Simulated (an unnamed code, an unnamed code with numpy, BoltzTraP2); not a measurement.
# KCuCl2 (invented, alpha-NaFeO2 type): band edges, effective masses and transport, part 2 of 2

Aim: where do the bands of KCuCl2 (invented, alpha-NaFeO2 type) have their extrema, how heavy are electrons and holes, and what Seebeck coefficient follows?

unnamed code; DFT PBE, scalar-relativistic, plane waves, PAW.

So far, gap on the ground-state mesh (eV): step 2 (a first look on a coarse mesh) 1.26; step 3 (relaxing cell and atoms) 1.33; step 4 (relaxing cell and atoms, k-mesh 9×9×9, smearing width 0.02 eV) 1.33; step 7 (k-mesh 9×9×9, smearing width 0.01 eV, other band count) 1.33.

## Step 8: Boltzmann transport at constant relaxation time

Boltzmann transport with one relaxation time: doping only moves the chemical potential, and τ drops out of the Seebeck and Hall coefficients.

This step: DFT PBE, scalar-relativistic, plane waves, PAW (unnamed code with numpy post-processing).

Numbers from this step:

```yaml
hole_density_of_states_mass_at_300_k: 10.1 m_e, all valleys
electron_density_of_states_mass_at_300_k: 0.389 m_e, all valleys; rough where light
gap_used: 1.329 eV
```

Rigid bands, constant relaxation time; rows that the mesh does not resolve are left out; y agrees with x. Transport, by row, the first 40 of 48 rows:

| T (K) | doping (cm^-3, + holes) | mu - E_VBM (eV) | S x (uV/K) | S z (uV/K) | sigma/tau x (1/(Ω m s)) | sigma/tau z (1/(Ω m s)) | kappa_e/tau x (W/(m K s)) | kappa_e/tau z (W/(m K s)) | S² sigma/tau x (W/(m K² s)) | S² sigma/tau z (W/(m K² s)) | R_H, B along z (cm³/C) | Lorenz number (1e-8 V²/K²) | conductivity mass (m_e) | minority/majority carriers | mean S with tau ~ 1/DOS (uV/K) |
| --- | --- | --- | --- | --- | --- | --- | --- | --- | --- | --- | --- | --- | --- | --- | --- |
| 300 | -1.00e21 | 2.093 | -13.4 | -10.4 | 5.10e19 | 3.86e19 | 3.72e14 | 2.80e14 | 9.19e9 | 4.19e9 | -0.00623 | 2.43 | 0.602 | 5.50e-36 | -0.6 |
| 300 | -3.00e20 | 1.714 | -27.7 | -26.4 | 1.91e19 | 1.59e19 | 1.37e14 | 1.14e14 | 1.46e10 | 1.11e10 | -0.0208 | 2.4 | 0.469 | 4.30e-29 | -12.6 |
| 300 | -1.00e20 | 1.522 | -54.6 | -53.6 | 6.98e18 | 5.99e18 | 4.84e13 | 4.15e13 | 2.08e10 | 1.72e10 | -0.0624 | 2.31 | 0.424 | 2.20e-25 | -32.4 |
| 300 | -3.00e19 | 1.412 | -110.4 | -109.3 | 2.19e18 | 1.91e18 | 1.39e13 | 1.20e13 | 2.66e10 | 2.28e10 | -0.208 | 2.11 | 0.404 | 5.10e-23 | -77.9 |
| 300 | -1.00e19 | 1.357 | -184.3 | -183.5 | 7.39e17 | 6.47e17 | 4.37e12 | 3.79e12 | 2.51e10 | 2.18e10 | -0.625 | 1.96 | 0.398 | 1.30e-21 | -144.1 |
| 300 | -3.00e18 | 1.316 | -279.5 | -278.9 | 2.23e17 | 1.96e17 | 1.27e12 | 1.10e12 | 1.74e10 | 1.52e10 | -2.08 | 1.89 | 0.395 | 2.10e-20 | -234.9 |
| 300 | -1.00e18 | 1.284 | -371.6 | -371.1 | 7.45e16 | 6.53e16 | 4.17e11 | 3.62e11 | 1.03e10 | 8.99e9 | -6.25 | 1.86 | 0.394 | 2.10e-19 | -325.5 |
| 300 | -1.00e17 | 1.223 | -568.8 | -568.4 | 7.46e15 | 6.54e15 | 4.15e10 | 3.60e10 | 2.41e9 | 2.11e9 | -62.5 | 1.85 | 0.394 | 2.20e-17 | -522 |
| 300 | 1.00e17 | 0.2323 | 988.3 | 949.1 | 6.07e14 | 1.11e14 | 2.61e9 | 5.10e8 | 5.93e8 | 1.00e8 | 91.3 | 1.44 | 6.38 | 2.30e-17 | 893.6 |
| 300 | 1.00e18 | 0.1728 | 789.9 | 750.7 | 6.07e15 | 1.11e15 | 2.61e10 | 5.10e9 | 3.79e9 | 6.26e8 | 9.13 | 1.44 | 6.38 | 2.30e-19 | 695.2 |
| 300 | 3.00e18 | 0.1444 | 695.2 | 656.1 | 1.82e16 | 3.33e15 | 7.82e10 | 1.53e10 | 8.79e9 | 1.43e9 | 3.04 | 1.44 | 6.38 | 2.50e-20 | 600.6 |
| 300 | 1.00e19 | 0.1132 | 591.6 | 552.5 | 6.06e16 | 1.11e16 | 2.60e11 | 5.09e10 | 2.12e10 | 3.38e9 | 0.913 | 1.44 | 6.39 | 2.30e-21 | 496.9 |
| 300 | 3.00e19 | 0.0847 | 497.4 | 458.3 | 1.81e17 | 3.30e16 | 7.79e11 | 1.52e11 | 4.48e10 | 6.94e9 | 0.305 | 1.44 | 6.41 | 2.50e-22 | 402.6 |
| 300 | 1.00e20 | 0.0531 | 394.9 | 356.3 | 5.98e17 | 1.08e17 | 2.56e12 | 5.04e11 | 9.33e10 | 1.37e10 | 0.0914 | 1.44 | 6.48 | 2.20e-23 | 300 |
| 300 | 3.00e20 | 0.0234 | 303.8 | 266.4 | 1.74e18 | 3.04e17 | 7.43e12 | 1.48e12 | 1.61e11 | 2.16e10 | 0.0305 | 1.44 | 6.69 | 2.30e-24 | 208.7 |
| 300 | 1.00e21 | -0.0118 | 210.4 | 177.9 | 5.34e18 | 8.48e17 | 2.21e13 | 4.59e12 | 2.36e11 | 2.69e10 | 0.00915 | 1.41 | 7.34 | 1.80e-25 | 115.4 |
| 600 | -1.00e21 | 2.088 | -27 | -19.9 | 5.06e19 | 3.80e19 | 7.28e14 | 5.26e14 | 3.68e10 | 1.50e10 | -0.00625 | 2.37 | 0.607 | 1.10e-17 | -1.3 |
| 600 | -3.00e20 | 1.707 | -54.8 | -52.2 | 1.88e19 | 1.57e19 | 2.61e14 | 2.14e14 | 5.65e10 | 4.27e10 | -0.0209 | 2.3 | 0.475 | 5.60e-14 | -26.4 |
| 600 | -1.00e20 | 1.51 | -102.8 | -100.9 | 6.86e18 | 5.86e18 | 8.75e13 | 7.39e13 | 7.25e10 | 5.96e10 | -0.0625 | 2.12 | 0.432 | 7.60e-12 | -66.6 |
| 600 | -3.00e19 | 1.386 | -181.8 | -180 | 2.13e18 | 1.84e18 | 2.51e13 | 2.14e13 | 7.05e10 | 5.98e10 | -0.208 | 1.95 | 0.415 | 2.80e-10 | -138.6 |
| 600 | -1.00e19 | 1.31 | -267.9 | -266.2 | 7.19e17 | 6.24e17 | 8.13e12 | 6.94e12 | 5.16e10 | 4.42e10 | -0.625 | 1.87 | 0.41 | 3.60e-9 | -221.2 |
| 600 | -3.00e18 | 1.241 | -368.4 | -366.8 | 2.17e17 | 1.88e17 | 2.41e12 | 2.06e12 | 2.94e10 | 2.53e10 | -2.08 | 1.84 | 0.408 | 4.60e-8 | -320.1 |
| 600 | -1.00e18 | 1.182 | -462.2 | -460.5 | 7.23e16 | 6.28e16 | 8.00e11 | 6.84e11 | 1.54e10 | 1.33e10 | -6.25 | 1.83 | 0.407 | 4.30e-7 | -413.4 |
| 600 | -1.00e17 | 1.062 | -660.1 | -658.5 | 7.24e15 | 6.29e15 | 7.99e10 | 6.83e10 | 3.15e9 | 2.73e9 | -62.5 | 1.83 | 0.407 | 4.40e-5 | -611.1 |
| 600 | 1.00e17 | 0.5434 | 1063 | 1063 | 3.05e14 | 5.01e13 | 2.33e9 | 1.46e9 | 3.44e8 | 56600000 | 119 | 1.54 | 12.8 | 4.40e-5 | 567.2 |
| 600 | 1.00e18 | 0.4243 | 867.3 | 878.5 | 3.04e15 | 4.99e14 | 1.05e10 | 3.49e9 | 2.29e9 | 3.85e8 | 12.1 | 0.622 | 12.8 | 4.40e-7 | 800.4 |
| 600 | 3.00e18 | 0.3675 | 772.7 | 784 | 9.13e15 | 1.50e15 | 3.13e10 | 1.02e10 | 5.45e9 | 9.19e8 | 4.03 | 0.614 | 12.8 | 4.90e-8 | 709.8 |
| 600 | 1.00e19 | 0.3052 | 668.9 | 680.3 | 3.04e16 | 4.98e15 | 1.04e11 | 3.38e10 | 1.36e10 | 2.31e9 | 1.21 | 0.613 | 12.8 | 4.40e-9 | 606.4 |
| 600 | 3.00e19 | 0.2484 | 574.3 | 585.7 | 9.12e16 | 1.49e16 | 3.12e11 | 1.01e11 | 3.01e10 | 5.12e9 | 0.403 | 0.613 | 12.9 | 4.90e-10 | 511.8 |
| 600 | 1.00e20 | 0.1859 | 470.6 | 482.4 | 3.03e17 | 4.95e16 | 1.03e12 | 3.36e11 | 6.70e10 | 1.15e10 | 0.121 | 0.612 | 12.9 | 4.40e-11 | 408.3 |
| 600 | 3.00e20 | 0.1285 | 376.2 | 388.9 | 8.97e17 | 1.46e17 | 3.06e12 | 9.94e11 | 1.27e11 | 2.21e10 | 0.0403 | 0.611 | 13.1 | 4.80e-12 | 314.4 |
| 600 | 1.00e21 | 0.0641 | 273 | 289 | 2.88e18 | 4.66e17 | 9.71e12 | 3.16e12 | 2.14e11 | 3.89e10 | 0.0121 | 0.605 | 13.6 | 4.10e-13 | 213 |
| 900 | -1.00e21 | 2.078 | -40.5 | -27.6 | 4.99e19 | 3.70e19 | 1.05e15 | 7.02e14 | 8.20e10 | 2.82e10 | -0.00628 | 2.28 | 0.618 | 1.70e-11 | -2.5 |
| 900 | -3.00e20 | 1.695 | -80.4 | -76.1 | 1.85e19 | 1.53e19 | 3.65e14 | 2.92e14 | 1.20e11 | 8.86e10 | -0.0209 | 2.17 | 0.485 | 8.00e-9 | -41.4 |
| 900 | -1.00e20 | 1.488 | -141.8 | -138.7 | 6.69e18 | 5.67e18 | 1.21e14 | 1.00e14 | 1.35e11 | 1.09e11 | -0.0627 | 2 | 0.444 | 3.40e-7 | -97.1 |
| 900 | -3.00e19 | 1.345 | -230.2 | -227.4 | 2.07e18 | 1.78e18 | 3.53e13 | 2.94e13 | 1.10e11 | 9.18e10 | -0.209 | 1.88 | 0.428 | 7.30e-6 | -181.2 |
| 900 | -1.00e19 | 1.244 | -319.9 | -317.2 | 6.97e17 | 5.99e17 | 1.16e13 | 9.70e12 | 7.14e10 | 6.03e10 | -0.627 | 1.84 | 0.424 | 8.00e-5 | -269.2 |
| 900 | -3.00e18 | 1.145 | -421.7 | -419.1 | 2.10e17 | 1.81e17 | 3.48e12 | 2.90e12 | 3.74e10 | 3.18e10 | -2.09 | 1.82 | 0.422 | 9.50e-4 | -370.3 |
| 900 | -1.00e18 | 1.059 | -514.8 | -512.6 | 7.07e16 | 6.08e16 | 1.21e12 | 9.81e11 | 1.87e10 | 1.60e10 | -6.21 | 1.87 | 0.422 | 0.0086 | -463.6 |
| 900 | -1.00e17 | 0.914 | -657.6 | -669.2 | 1.11e16 | 9.46e15 | 5.04e11 | 2.10e11 | 4.79e9 | 4.24e9 | -39.2 | 4.28 | - | 0.36 | -623.7 |

Mean of the diagonal. The Seebeck coefficient by p-type doping:

| p-type doping (cm^-3) | 300 K (μV/K) | 600 K (μV/K) | 900 K (μV/K) |
| --- | --- | --- | --- |
| 1.0e17 | 975 | 1063 | -666 |
| 1.0e18 | 777 | 871 | 242 |
| 3.0e18 | 682 | 776 | 674 |
| 1.0e19 | 579 | 673 | 687 |
| 3.0e19 | 484 | 578 | 604 |
| 1.0e20 | 382 | 474 | 501 |
| 3.0e20 | 291 | 380 | 407 |
| 1.0e21 | 200 | 278 | 303 |

The density of states has structure finer than the step of the table below, so its rows give means over 0.2 eV, whole bins alone (the curve runs from -1.5 to 2.82 eV). Peaks (eV: height): -0.74: 37.7, -0.60: 83.8, -0.18: 45.7.

Table of density of states by energy, zero at the valence-band maximum; means over each step:

energy (eV), density of states (states/eV/cell) and a bar:
```
     -1.0        0.0 
     -0.8       10.8 #################
     -0.6       19.2 ##############################
     -0.4        0.0 
     -0.2       16.4 ##########################
      0.0        3.6 ######
      0.2        0.0 
      0.4        0.0 
      0.6        0.0 
      0.8        0.0 
      1.0        0.0 
      1.2        0.0 
      1.4        0.0 
      1.6        0.1 
      1.8        0.1 
      2.0        0.2 
      2.2        0.3 
      2.4        0.4 #
      2.6        0.5 #
```

Settings: bands on 18×18×18 points, 3241 star functions (5 a point), sums on 120×120×120; no shift of the gap.

The thermal density-of-states mass of electrons, 0.39 mₑ, agrees with 0.39 mₑ from the curvature and the valley count.

## Step 9: BoltzTraP2

BoltzTraP2 reads the same dense bands, as an independent check.

This step: DFT PBE, scalar-relativistic, plane waves, PAW; rigid bands, constant relaxation time (BoltzTraP2 26.3.1).

On the command line:

```sh
btp2 -vv -n 2 interpolate -m 8 -e -0.1 -E 0.1 boltztrap.boltztrap
btp2 -vv -n 2 integrate interpolation.bt2 300:1000:300
```

Elapsed: 6.4 s, on 2 threads of Arm Neoverse V2, shared host; peak memory 0.91 GiB; 7.9 s of CPU time.

Resolved: 1.6 or more steps of the interpolation mesh to the thermal or Fermi wavevector, and some 400 points in the thermal shell; interpolated between the rows of .condtens and .halltens to the stated doping; y agrees with x. Transport, by row:

| T (K) | doping (cm^-3, + holes) | mu - E_VBM (eV) | S x (uV/K) | S z (uV/K) | sigma/tau x (1/(Ω m s)) | sigma/tau z (1/(Ω m s)) | kappa_e/tau x (W/(m K s)) | kappa_e/tau z (W/(m K s)) | R_H xyz, B along z (cm³/C) | resolved by the mesh |
| --- | --- | --- | --- | --- | --- | --- | --- | --- | --- | --- |
| 300 | -1.00e21 | 2.093 | -14.8 | -10.6 | 5.09e19 | 3.87e19 | 3.74e14 | 2.81e14 | -0.00623 | yes |
| 300 | -3.00e20 | 1.714 | -28.7 | -28.4 | 1.90e19 | 1.58e19 | 1.37e14 | 1.15e14 | -0.0209 | yes |
| 300 | -1.00e20 | 1.521 | -53.6 | -52.6 | 6.95e18 | 5.96e18 | 4.88e13 | 4.20e13 | -0.0627 | yes |
| 300 | -3.00e19 | 1.413 | -111 | -110.6 | 2.21e18 | 1.93e18 | 1.39e13 | 1.21e13 | -0.206 | yes |
| 300 | -1.00e19 | 1.358 | -185.9 | -185.8 | 7.45e17 | 6.52e17 | 4.39e12 | 3.78e12 | -0.62 | no |
| 300 | -1.00e18 | 1.285 | -372 | -375.4 | 7.45e16 | 6.42e16 | 4.26e11 | 3.57e11 | -6.25 | yes |
| 300 | 1.00e18 | 0.1732 | 788.9 | 750.1 | 6.05e15 | 1.11e15 | 2.65e10 | 5.14e9 | 9.14 | yes |
| 300 | 1.00e19 | 0.1136 | 590.7 | 552 | 6.04e16 | 1.10e16 | 2.65e11 | 5.13e10 | 0.914 | yes |
| 300 | 3.00e19 | 0.085 | 496.4 | 457.8 | 1.81e17 | 3.29e16 | 7.91e11 | 1.54e11 | 0.305 | yes |
| 300 | 1.00e20 | 0.0534 | 394.2 | 355.9 | 5.96e17 | 1.07e17 | 2.60e12 | 5.07e11 | 0.0915 | yes |
| 300 | 3.00e20 | 0.0236 | 303.3 | 266.1 | 1.74e18 | 3.03e17 | 7.51e12 | 1.49e12 | 0.0305 | yes |
| 300 | 1.00e21 | -0.0117 | 210.5 | 178.2 | 5.31e18 | 8.43e17 | 2.21e13 | 4.59e12 | 0.00914 | yes |
| 600 | -1.00e21 | 2.087 | -26.7 | -19.7 | 5.07e19 | 3.81e19 | 7.28e14 | 5.26e14 | -0.00624 | yes |
| 600 | -3.00e20 | 1.707 | -54.9 | -52.5 | 1.88e19 | 1.56e19 | 2.61e14 | 2.15e14 | -0.0209 | yes |
| 600 | -1.00e20 | 1.51 | -102.5 | -100.4 | 6.85e18 | 5.86e18 | 8.75e13 | 7.40e13 | -0.0625 | yes |
| 600 | -3.00e19 | 1.387 | -181.7 | -180 | 2.15e18 | 1.86e18 | 2.50e13 | 2.13e13 | -0.207 | yes |
| 600 | -1.00e19 | 1.311 | -268.1 | -266.9 | 7.24e17 | 6.28e17 | 8.11e12 | 6.89e12 | -0.621 | yes |
| 600 | -1.00e18 | 1.183 | -462.5 | -461.8 | 7.27e16 | 6.30e16 | 7.98e11 | 6.76e11 | -6.22 | yes |
| 600 | 1.00e18 | 0.4245 | 867.1 | 878.4 | 3.04e15 | 4.98e14 | 1.05e10 | 3.40e9 | 12.1 | yes |
| 600 | 1.00e19 | 0.3054 | 668.8 | 680.1 | 3.04e16 | 4.98e15 | 1.05e11 | 3.39e10 | 1.21 | yes |
| 600 | 3.00e19 | 0.2485 | 574.1 | 585.5 | 9.11e16 | 1.49e16 | 3.14e11 | 1.01e11 | 0.403 | yes |
| 600 | 1.00e20 | 0.1861 | 470.5 | 482.2 | 3.02e17 | 4.95e16 | 1.04e12 | 3.37e11 | 0.121 | yes |
| 600 | 3.00e20 | 0.1287 | 376 | 388.7 | 8.97e17 | 1.46e17 | 3.08e12 | 9.96e11 | 0.0403 | yes |
| 600 | 1.00e21 | 0.0643 | 272.9 | 288.9 | 2.87e18 | 4.66e17 | 9.75e12 | 3.17e12 | 0.0121 | yes |
| 900 | -1.00e21 | 2.078 | -40.4 | -27.5 | 5.00e19 | 3.70e19 | 1.05e15 | 7.01e14 | -0.00627 | yes |
| 900 | -3.00e20 | 1.695 | -80.5 | -76.3 | 1.85e19 | 1.53e19 | 3.66e14 | 2.92e14 | -0.0209 | yes |
| 900 | -1.00e20 | 1.489 | -141.6 | -138.4 | 6.69e18 | 5.68e18 | 1.21e14 | 1.00e14 | -0.0627 | yes |
| 900 | -3.00e19 | 1.345 | -230 | -227.2 | 2.08e18 | 1.78e18 | 3.53e13 | 2.94e13 | -0.208 | yes |
| 900 | -1.00e19 | 1.245 | -319.8 | -317.3 | 7.00e17 | 6.02e17 | 1.16e13 | 9.66e12 | -0.624 | yes |
| 900 | -1.00e18 | 1.06 | -514.8 | -512.8 | 7.09e16 | 6.10e16 | 1.21e12 | 9.76e11 | -6.18 | yes |
| 900 | 1.00e18 | 0.6906 | 456.9 | -187.3 | 2.58e15 | 8.82e14 | 1.40e12 | 6.47e11 | -31.4 | yes |
| 900 | 1.00e19 | 0.5126 | 686.6 | 687.4 | 1.96e16 | 3.54e15 | 2.37e11 | 1.75e11 | 1.44 | yes |
| 900 | 3.00e19 | 0.4274 | 597 | 617.1 | 5.84e16 | 1.05e16 | 2.25e11 | 1.05e11 | 0.504 | yes |
| 900 | 1.00e20 | 0.3338 | 493.7 | 516.2 | 1.94e17 | 3.47e16 | 5.66e11 | 1.88e11 | 0.152 | yes |
| 900 | 3.00e20 | 0.248 | 398.9 | 422 | 5.78e17 | 1.04e17 | 1.64e12 | 5.19e11 | 0.0508 | yes |
| 900 | 1.00e21 | 0.1526 | 294.6 | 318.7 | 1.87e18 | 3.37e17 | 5.30e12 | 1.65e12 | 0.0153 | yes |

Where its mesh resolves the carriers it lies within 2 µV/K of the own sums, in the mean over directions.

## Step 10: Transport again, with the gap or the interpolation changed

Another number of star functions tests whether the interpolation has settled.

This step: DFT PBE, scalar-relativistic, plane waves, PAW (unnamed code with numpy post-processing).

Mean of the diagonal. The Seebeck coefficient by n-type doping:

| n-type doping (cm^-3) | 300 K (μV/K) | 600 K (μV/K) | 900 K (μV/K) |
| --- | --- | --- | --- |
| 1.0e17 | -569 | -660 | -662 |
| 1.0e18 | -371 | -462 | -514 |
| 3.0e18 | -279 | -368 | -421 |
| 1.0e19 | -184 | -267 | -319 |
| 3.0e19 | -110 | -181 | -229 |
| 1.0e20 | -54.4 | -102 | -141 |
| 3.0e20 | -27.1 | -53.9 | -79 |
| 1.0e21 | -12.7 | -24.6 | -36.2 |

Mean of the diagonal. Table of Seebeck coefficient by p-type doping:

| p-type doping (cm^-3) | 300 K (μV/K) | 600 K (μV/K) | 900 K (μV/K) |
| --- | --- | --- | --- |
| 1.0e17 | 975 | 1063 | -666 |
| 1.0e18 | 777 | 871 | 242 |
| 3.0e18 | 682 | 776 | 674 |
| 1.0e19 | 578 | 673 | 687 |
| 3.0e19 | 484 | 578 | 604 |
| 1.0e20 | 382 | 474 | 501 |
| 3.0e20 | 291 | 380 | 407 |
| 1.0e21 | 200 | 278 | 303 |

Settings: bands on 18×18×18 points, 1315 star functions (2 a point), sums on 90×90×90; no shift of the gap.

For p-type 1e18 cm⁻³ at 900 K the Seebeck coefficient goes from 242 to 242 µV/K.

## Step 11: Summary of results

- gap: 1.329 eV, indirect
- valence-band maximum: T
- conduction-band minimum: Γ
- electron masses (mₑ): 0.369, 0.37, 0.418
- hole masses along [100], from the top branch down (mₑ): 4.01, 1.1
- hole masses along [001], from the top branch down (mₑ): 6.79, 6.79
- Seebeck coefficient at 300 K, n-type 1e19 cm⁻³ (x, y, z): -184, -184, -184 µV/K
- Seebeck coefficient at 300 K, p-type 1e19 cm⁻³ (x, y, z): 592, 592, 552 µV/K

**Reading.** KCuCl2 (invented, alpha-NaFeO2 type) has an indirect gap of 1.33 eV at this level, from T to Γ, with conductivity masses of 0.38 mₑ (from the curvature) for electrons and 6.4 mₑ (thermal average) for holes. The conduction valley is nearly isotropic. The valence top is 2-fold degenerate, so holes have several branches whose masses depend on direction. At 1e20 cm⁻³ and 300 K the power factor over τ is larger for holes, by a factor of 3.4; equal relaxation times are assumed, which favours heavy bands. At low doping and high temperature, carriers excited across this gap cut the Seebeck coefficient and raise the Lorenz number. BoltzTraP2 and the finer own interpolation differ by 0 µV/K in the median over 35 shared points, 2 at most. Between 1e17 and 1e18 cm⁻³ the Seebeck coefficient of holes falls by 198 µV/K, the (k/e) ln 10 = 198 µV/K a decade of a non-degenerate gas. At 300 K and 1e18 cm⁻³ the holes give a Lorenz number of 1.44e-8 V²/K², against 1.86e-8 for one parabolic band: bands that are flat along one direction or narrow against kT pull it down (1.49e-8 in two dimensions). Holes this heavy tend to trap themselves as small polarons, for which band transport fails. Semilocal functionals usually give gaps that are too small, and light masses that are too light along with them. The structure was built on a prototype and is not known to exist; its stability against other structures was not tested. The strained cells run in the unnamed code gave a negative elastic constant or turned metallic, so no strain derivatives are taken from them. A zone-centre mode is imaginary: this structure is unstable and would distort. An elastic constant combination is negative: this structure is mechanically unstable.

[Launcher and loader lines and one remark on files are left out of these logs.]

[Logs are printed without paths, hosts, clocks, repeated set-up lines and the standing remarks that a program may print on its own settings, such as how far it seeks lower states.]

[Hosts, paths, dates, database ids (printed as entryN), source tags and the programs' standing remarks are cut or masked in the printed files.]
